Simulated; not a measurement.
# SnSeS monolayer, Janus: from the cell to its phonons

How does SnSeS monolayer, Janus vibrate, and is this structure a minimum?

Main program and level: unnamed code; DFT PBEsol, scalar-relativistic, plane waves, PAW; PAW set soft_1.

## Step 1: The structure

The cell holds 3 atoms: 1 Sn, 1 S and 1 Se. Its edges and angles: a = 3.800 Å, b = 3.800 Å, c = 20.000 Å, α = 90.0°, β = 90.0°, γ = 120.0°. It derives from SnSeS. Vacuum lies along c.

## Step 2: Coarse relaxation

The start is far from rest, so a relaxation with loose tolerances brings it close first.

The program solves this slab on a cell height of its own, 30.0 Å, in place of the one typed.

input.yaml

```yaml
crystal:
  lattice:
    - [3.8, 0.0, 0.0]
    - [-1.9, 3.2909, 0.0]
    - [0.0, 0.0, 20.0]
  atoms:
    - { symbol: Sn, position: [0.0, 0.0, 0.5] }
    - { symbol: S, position: [0.333333, 0.666667, 0.575] }
    - { symbol: Se, position: [0.666667, 0.333333, 0.42] }
  periodic: [true, true, false]
kpoints:
  mp_grid: { grid: [6, 6, 1] }
hamiltonian:
  xc: pbesol
  pseudopotentials: { kind: paw, paw: { folder: soft_1 }, xc_functional: pbe }
scf:
  occupations: { method: gaussian, width: 0.1 }
output:
  forces: true
  stress: true
  eigenvalues: true
relax:
  adjacent_minimum: "off"
  f_tol: 0.05
  max_steps: 80
  cell: { stress_2d_tol: 0.02 }
```

Launch:

```sh
dft run input.yaml --threads 8 --pin off --max-ram 16384MiB --backend cpu --events-out ev --progress --plain --runs-dir out
```

Numbers of over 12 decimals in the logs are rounded to 6 here.

Log:

```text
[...]
F+E_penalty+E_count = -12260.01258735 eV   max|allowed force component| = 7.246e-3 eV/Å   (the final SCF, on the basis selected at the relaxed cell)
  cell:  # Å, volume = 360.8980 Å³
    - [3.727059, 0.0, 0]
    - [-1.863530, 3.227728, 0]
    - [0, 0, 30.0]
  atoms:
    - { symbol: Sn, position: [6.000067814687168e-19, 0, 0.333926] }
    - { symbol: S, position: [0.333333, 0.666667, 0.382323] }
    - { symbol: Se, position: [0.666667, 0.333333, 0.280418] }
[key lines of the parts left out:]
SCF converged after 8 iterations
Free energy (F): -12260.012587 eV
Fermi energy:    -5.711794 eV
P = ½ c Tr σ = 0.0117 N/m
```

The job ended after 7.8 s (8 threads of Arm Neoverse V2, shared host; peak memory 0.76 GiB).

Relaxation path:

```tsv
step	energy less that of the first step (eV)	largest force component (eV/Å)	volume (Å³)
1	0.0000	0.6341	375.16
2	0.0247	1.0817	366.51
3	-0.0480	0.1016	363.47
4	-0.0492	0.0438	361.10
5	-0.0493	0.0072	360.90
6*	-0.0491	0.0072	360.90
```

Relaxation steps marked * repeat the geometry before them on a plane-wave basis chosen anew for their cell, so energy and pressure can jump there. Relaxation step 2 was tried and not accepted.

Forces are held to the 6 operations that the run works with; a distortion that breaks them can't arise in this run.

```tsv
cell as run	before	after	change
a (Å)	3.800	3.727	-1.9 %
b (Å)	3.800	3.727	-1.9 %
```

The atoms that moved most (Å, along periodic axes as changes of fractional coordinates times the final cell, across vacuum about the mean position):

```tsv
atom	dx	dy	dz	length
S2	0.000	0.000	-0.030	0.030
Sn1	0.000	0.000	0.018	0.018
Se3	0.000	0.000	0.013	0.013
```

The relaxed structure:

```cif
data_structure
_symmetry_space_group_name_H-M 'P 1'
_symmetry_Int_Tables_number 1
_cell_length_a 3.7271
_cell_length_b 3.7271
_cell_length_c 30.0000
_cell_angle_alpha 90.000
_cell_angle_beta 90.000
_cell_angle_gamma 120.000
_cell_volume 360.90
loop_
_atom_site_label
_atom_site_type_symbol
_atom_site_fract_x
_atom_site_fract_y
_atom_site_fract_z
_atom_site_occupancy
Sn1 Sn 0.00000 0.00000 0.33393 1
S2 S 0.33333 0.66667 0.38232 1
Se3 Se 0.66667 0.33333 0.28042 1
```

Numbers from this step:

| Property | Result |
| --- | --- |
| gap on the k-mesh | 0.9128 eV |
| direct gap on mesh | 1.362 eV |
| area per atom | 4.01 Å² |

The relaxation ends with a largest force component of 0.0072 eV/Å.

## Step 3: Relaxation

The cell and atoms are relaxed, since residual forces and stress would shift the frequencies.

input.yaml

```yaml
crystal:
  lattice:
    - [3.7270591554, 0.0, 0.0]
    - [-1.8635295777, 3.22772791, 0.0]
    - [0.0, 0.0, 30.0]
  atoms:
    - { symbol: Sn, position: [0.0, 0.0, 0.3339261756] }
    - { symbol: S, position: [0.3333333333, 0.6666666667, 0.3823228279] }
    - { symbol: Se, position: [0.6666666667, 0.3333333333, 0.2804176633] }
  periodic: [true, true, false]
kpoints:
  mp_grid: { grid: [9, 9, 1] }
hamiltonian:
  xc: pbesol
  pseudopotentials: { kind: paw, paw: { folder: soft_1 }, xc_functional: pbe }
scf:
  occupations: { method: gaussian, width: 0.02 }
output:
  forces: true
  stress: true
  eigenvalues: true
  write_density: true
  write_potential: true
  elf: true
  volumetric_format: npy
relax:
  adjacent_minimum: "off"
  f_tol: 0.005
  max_steps: 80
  cell: { stress_2d_tol: 0.02 }
```

Log:

```text
[...]
Crystal: 3 atoms, lattice volume = 360.898 Å³
Basis set: ecut = 420 eV, 7085 PW (Γ), exchange–correlation on 50×50×432 points (8 copies of the dense FFT grid, shifted against one another)
Bands: 22, of which v1, the nominal top of the filled ones, is band 18 counted from 1 (17 counted from 0)
Symmetry: 6 space group operations
[...]
k-points: 12 of 81 (time reversal used)
[...]
SCF iter   1: F=—  HF=-12260.410024 eV  |F-HF|=—  |Δ(HF+E_count)|=         —  Δρ=1.53e-2  dr2=1.30e0  ethr=3.10e-3  ⟨swp⟩=16.0  Hψ=2218  notcnv=0
[...]
SCF iter  10: F=-12260.022978 eV  HF=-12260.022978 eV  |F-HF|=5.17e-9  |Δ(HF+E_count)|=   1.10e-7  Δρ=2.07e-6  dr2=1.38e-8  ethr=2.78e-10  ⟨swp⟩=18.4  Hψ=2660  notcnv=0
SCF 1 converged in 10 iterations: F = -12260.022978 eV  dr2 = 1.38e-8
[...]
relax step   1: F+E_penalty+E_count = -12260.02297761 eV  Δ(F+E_penalty+E_count) = +0.000e0 eV  max|allowed force component| = 6.017e-3 eV/Å  Δτ_max = 0.0000 Å  P = -0.048 N/m  Ω = 360.898 Å³  fix = [c, alpha, beta]  reactions: c +0.000 N/m  (10 SCF iters, dr2 threshold 1.00e-7 eV, accepted)
Crystal: 3 atoms, lattice volume = 360.328 Å³
[...]
SCF iter   6: F=-12260.022988 eV  HF=-12260.022988 eV  |F-HF|=1.44e-9  |Δ(HF+E_count)|=   5.38e-9  Δρ=1.11e-6  dr2=3.28e-9  ethr=9.40e-12  ⟨swp⟩=13.2  Hψ=2670  notcnv=0
SCF 2 converged in 6 iterations: F = -12260.022988 eV  dr2 = 3.28e-9
relax step   2: F+E_penalty+E_count = -12260.02298797 eV  Δ(F+E_penalty+E_count) = -1.036e-5 eV  max|allowed force component| = 1.929e-2 eV/Å  Δτ_max = 0.0033 Å  P = -0.021 N/m  Ω = 360.328 Å³  energy of the carried Pulay correction = +1.013e-5 eV  fix = [c, alpha, beta]  reactions: c -0.000 N/m  (6 SCF iters, dr2 threshold 3.38e-9 eV, accepted)
Crystal: 3 atoms, lattice volume = 360.506 Å³
[...]
SCF iter   5: F=-12260.023015 eV  HF=-12260.023015 eV  |F-HF|=3.29e-10  |Δ(HF+E_count)|=   1.41e-8  Δρ=2.81e-6  dr2=1.44e-8  ethr=6.46e-11  ⟨swp⟩=18.3  Hψ=2603  notcnv=0
SCF 3 converged in 5 iterations: F = -12260.023015 eV  dr2 = 1.44e-8
relax step   3: F+E_penalty+E_count = -12260.02301514 eV  Δ(F+E_penalty+E_count) = -2.717e-5 eV  max|allowed force component| = 3.029e-3 eV/Å  Δτ_max = 0.0018 Å  P = -0.016 N/m  Ω = 360.506 Å³  energy of the carried Pulay correction = +6.968e-6 eV  fix = [c, alpha, beta]  reactions: c -0.000 N/m  (5 SCF iters, dr2 threshold 2.32e-8 eV, accepted)
[...]
SCF iter   9: F=-12260.023008 eV  HF=-12260.023008 eV  |F-HF|=7.28e-11  |Δ(HF+E_count)|=  6.18e-11  Δρ=1.34e-8  dr2=7.08e-13  ethr=1.00e-12  ⟨swp⟩=10.0  Hψ=1857  notcnv=0
SCF 4 converged in 9 iterations: F = -12260.023008 eV  dr2 = 7.08e-13
relax step   4: F+E_penalty+E_count = -12260.02300764 eV  Δ(F+E_penalty+E_count) = +7.506e-6 eV  max|allowed force component| = 3.081e-3 eV/Å  Δτ_max = 0.0000 Å  P = -0.016 N/m  Ω = 360.506 Å³  fix = [c, alpha, beta]  reactions: c -0.000 N/m  stress off target by 1.61e-2 N/m on what of the cell is left free  SCF on the basis re-selected at this cell (its energy is not comparable with the rows above)  (9 SCF iters)
[...]
WARN: The input density's exchange-correlation potential varies sharply where the density is thin. Do not read a vacuum level from v_tot or v_xc, or from such a field of the output density. On a cell that repeats whose density bears no net charge and no dipole along the vacuum's axis use v_es (v_loc + v_h of the components); under efield.dipole_correction with no amplitude use v_es + v_field, which holds any external [...]
SCF converged after 9 iterations
Free energy (F): -12260.023008 eV
[...]
Internal energy: -12260.023008 eV  (E = F + TS)
E sigma→0 (E₀):  -12260.023008 eV
Fermi energy:    -5.679448 eV
[...]
--- Forces (eV/Å), atoms counted from 1 ---
  atom   1  Sn    -0.00000000    -0.00000000    -0.00048086
  atom   2  S      0.00000000     0.00000000    -0.00260022
  atom   3  Se     0.00000000    -0.00000000     0.00308105
  max |Σ_I F_I| component: 3.27e-8 eV/Å
--- 2D stress c σ (N/m, compression-positive) ---
       -0.016083      -0.000000       0.000000
        0.000000      -0.016083      -0.000000
        0.000000      -0.000000      -0.000000
  P = ½ c Tr σ = -0.0161 N/m
--- Band table (eV; the first three rows and the last of 12) ---
  k-point 0: bands = [... 14 lower, -7.1047, -7.1047, -6.1649, -6.1649, -4.3958, -2.9271, -1.3614, -1.3614]
  k-point 1: bands = [... 14 lower, -7.3757, -7.3498, -6.9057, -6.1894, -3.8892, -2.2955, -1.4899, -1.0650]
  k-point 2: bands = [... 14 lower, -8.0002, -7.9115, -7.1752, -6.3179, -3.9979, -1.9831, -0.6328, -0.4999]
  k-point 11: bands = [... 14 lower, -9.9578, -9.6734, -7.2324, -7.0773, -4.1407, -0.7588, -0.6504, 0.6363]
--- Relaxed structure (3 steps of the walk, 3 accepted, 1 SCFs on fresh bases) ---
[...]
cell:  # Å, volume = 360.5056 Å³
    - [3.725033, 0.0, 0]
    - [-1.862516, 3.225973, 0]
    - [0, 0, 30.0]
  atoms:
    - { symbol: Sn, position: [0, 0, 0.333926] }
    - { symbol: S, position: [0.333333, 0.666667, 0.382374] }
    - { symbol: Se, position: [0.666667, 0.333333, 0.280367] }
```

Wall time 8.2 s (8 threads); peak memory 0.85 GiB; 58 s of CPU time.

Little changed from the start: no atom moved by 0.005 Å and no cell edge by 0.1 %.

Numbers from this step:

```yaml
gap_on_the_k_mesh: 0.9714 eV
direct_gap_on_mesh: 1.409 eV
area_per_atom: 4.006 Å²
```

Electrostatic potential energy in the ac plane at fractional y = 0.000, with atoms of Sn within 0.2 Å of it. With pseudopotentials it is smooth inside the atoms' cores, unlike the true potential.

Ten even steps from '0' (-12 eV) to '9' (0 eV), each cell a mean:
```
99999999999999
99999999999999
99999999999999
99999999999999
99999999999999
99999999999999
99999999999999
99999999999999
99999999999999
99999999999999
99999999999999
99999999999999
99999999999999
99999999999999
66777655567776
32002466541002
21013455542101
88877544567788
99999999999999
99999999999999
99999999999999
99999999999999
99999999999999
99999999999999
```
Columns run along a (3.7 Å; values clipped at the 3rd and 97th percentile), rows up along c (30.0 Å). Atoms in or near the plane, at fractional coordinates: Sn at (0.00, 0.33).

ELF in the ac plane at fractional y = 0.000, with atoms of Sn within 0.2 Å of it. It is the smooth field of the valence electrons, not physical close to the nuclei.

Ten even steps from '0' (0.00) to '9' (0.73), each cell a mean:
```
00000000000000
00000000000000
00000000000000
00000000000000
00000000000000
00000000000000
00000000000000
00000000000000
00000000000000
00000000000000
00000000000000
00000000000000
00000000000000
00001344431000
11246899986311
11234555554321
12345666665322
01147999986311
00002344431000
00000000000000
00000000000000
00000000000000
00000000000000
00000000000000
```
Columns run along a (3.7 Å), rows up along c (30.0 Å). Atoms in or near the plane, at fractional coordinates: Sn at (0.00, 0.33).

Valence density in the ac plane at fractional y = 0.000, with atoms of Sn within 0.2 Å of it. It is the smooth field of the valence electrons, not physical close to the nuclei.

Ten steps, logarithmic in the rise over the least value, from '_' (0.00 × 1e0 e/Å³) to '@' (5.90 × 1e0 e/Å³), each cell a mean:
```
____________________________
____________________________
____________________________
____________________________
____________________________
____________________________
____________________________
____________________________
____________________________
____________________________
____________________________
____________________________
____________________________
____________________________
......::::----------::::....
@@@@##++------------==**%%@@
%%%%**==--------------++##%%
......::::----------::::....
____________________________
____________________________
____________________________
____________________________
____________________________
____________________________
```
Columns run along a (3.7 Å), rows up along c (30.0 Å). Atoms in or near the plane, at fractional coordinates: Sn at (0.00, 0.33).

## Step 4: Tight relaxation

Phonons need a cell at rest on their own settings, so the relaxation is repeated with tight tolerances on forces and stress on the k mesh and occupations of the first response run.

input.yaml

```yaml
crystal:
  lattice:
    - [3.7250326022, 0.0, 0.0]
    - [-1.8625163011, 3.2259728635, 0.0]
    - [0.0, 0.0, 30.0]
  atoms:
    - { symbol: Sn, position: [0.0, 0.0, 0.3339259113] }
    - { symbol: S, position: [0.3333333333, 0.6666666667, 0.3823738773] }
    - { symbol: Se, position: [0.6666666667, 0.3333333333, 0.2803668782] }
  periodic: [true, true, false]
kpoints:
  mp_grid: { grid: [12, 12, 1] }
hamiltonian:
  xc: pbesol
  pseudopotentials: { kind: paw, paw: { folder: soft_1 }, xc_functional: pbe }
scf:
  occupations: { method: fixed }
output:
  forces: true
  stress: true
  eigenvalues: true
relax:
  adjacent_minimum: "off"
  f_tol: 0.001
  max_steps: 60
  cell: { stress_2d_tol: 0.002 }
```

Log:

```text
[...]
Crystal: 3 atoms, lattice volume = 360.506 Å³
Basis set: ecut = 420 eV, 7085 PW (Γ), exchange–correlation on 50×50×432 points (8 copies of the dense FFT grid, shifted against one another)
Bands: 22, of which v1, the nominal top of the filled ones, is band 18 counted from 1 (17 counted from 0)
Symmetry: 6 space group operations
[...]
k-points: 19 of 144 (time reversal used)
[...]
k-point 18: bands = [... 14 lower, -9.9592, -9.6750, -7.2334, -7.0781, -4.1399, -0.7588, -0.6505, 0.6385]
--- Relaxed structure (4 steps of the walk, 3 accepted, 1 SCFs on fresh bases) ---
[...]
cell:  # Å, volume = 360.3665 Å³
    - [3.724314, 0.0, 0]
    - [-1.862157, 3.225350, 0]
    - [0, 0, 30.0]
  atoms:
    - { symbol: Sn, position: [0, 0, 0.333927] }
    - { symbol: S, position: [0.333333, 0.666667, 0.382375] }
    - { symbol: Se, position: [0.666667, 0.333333, 0.280365] }
[key lines of the parts left out:]
SCF converged after 11 iterations
Free energy (F): -12260.023625 eV
Fermi energy:    -6.163824 eV
P = ½ c Tr σ = -0.0002 N/m
```

The job ended after 15 s (8 threads; peak memory 0.88 GiB).

Little changed from the start: no atom moved by 0.005 Å and no cell edge by 0.1 %.

This step gave:

```yaml
gap_on_the_k_mesh: 0.9092 eV
direct_gap_on_mesh: 1.363 eV
area_per_atom: 4.004 Å²
```

The largest force component left is 0.072 meV/Å, within the tolerances set.

[end of part 1 of 3]

[Logs are printed without paths, hosts, clocks, repeated set-up lines and the standing remarks that a program may print on its own settings, such as how far it seeks lower states.]

[Hosts, paths, dates, database ids (printed as entryN), source tags and the programs' standing remarks are cut or masked in the printed files.]
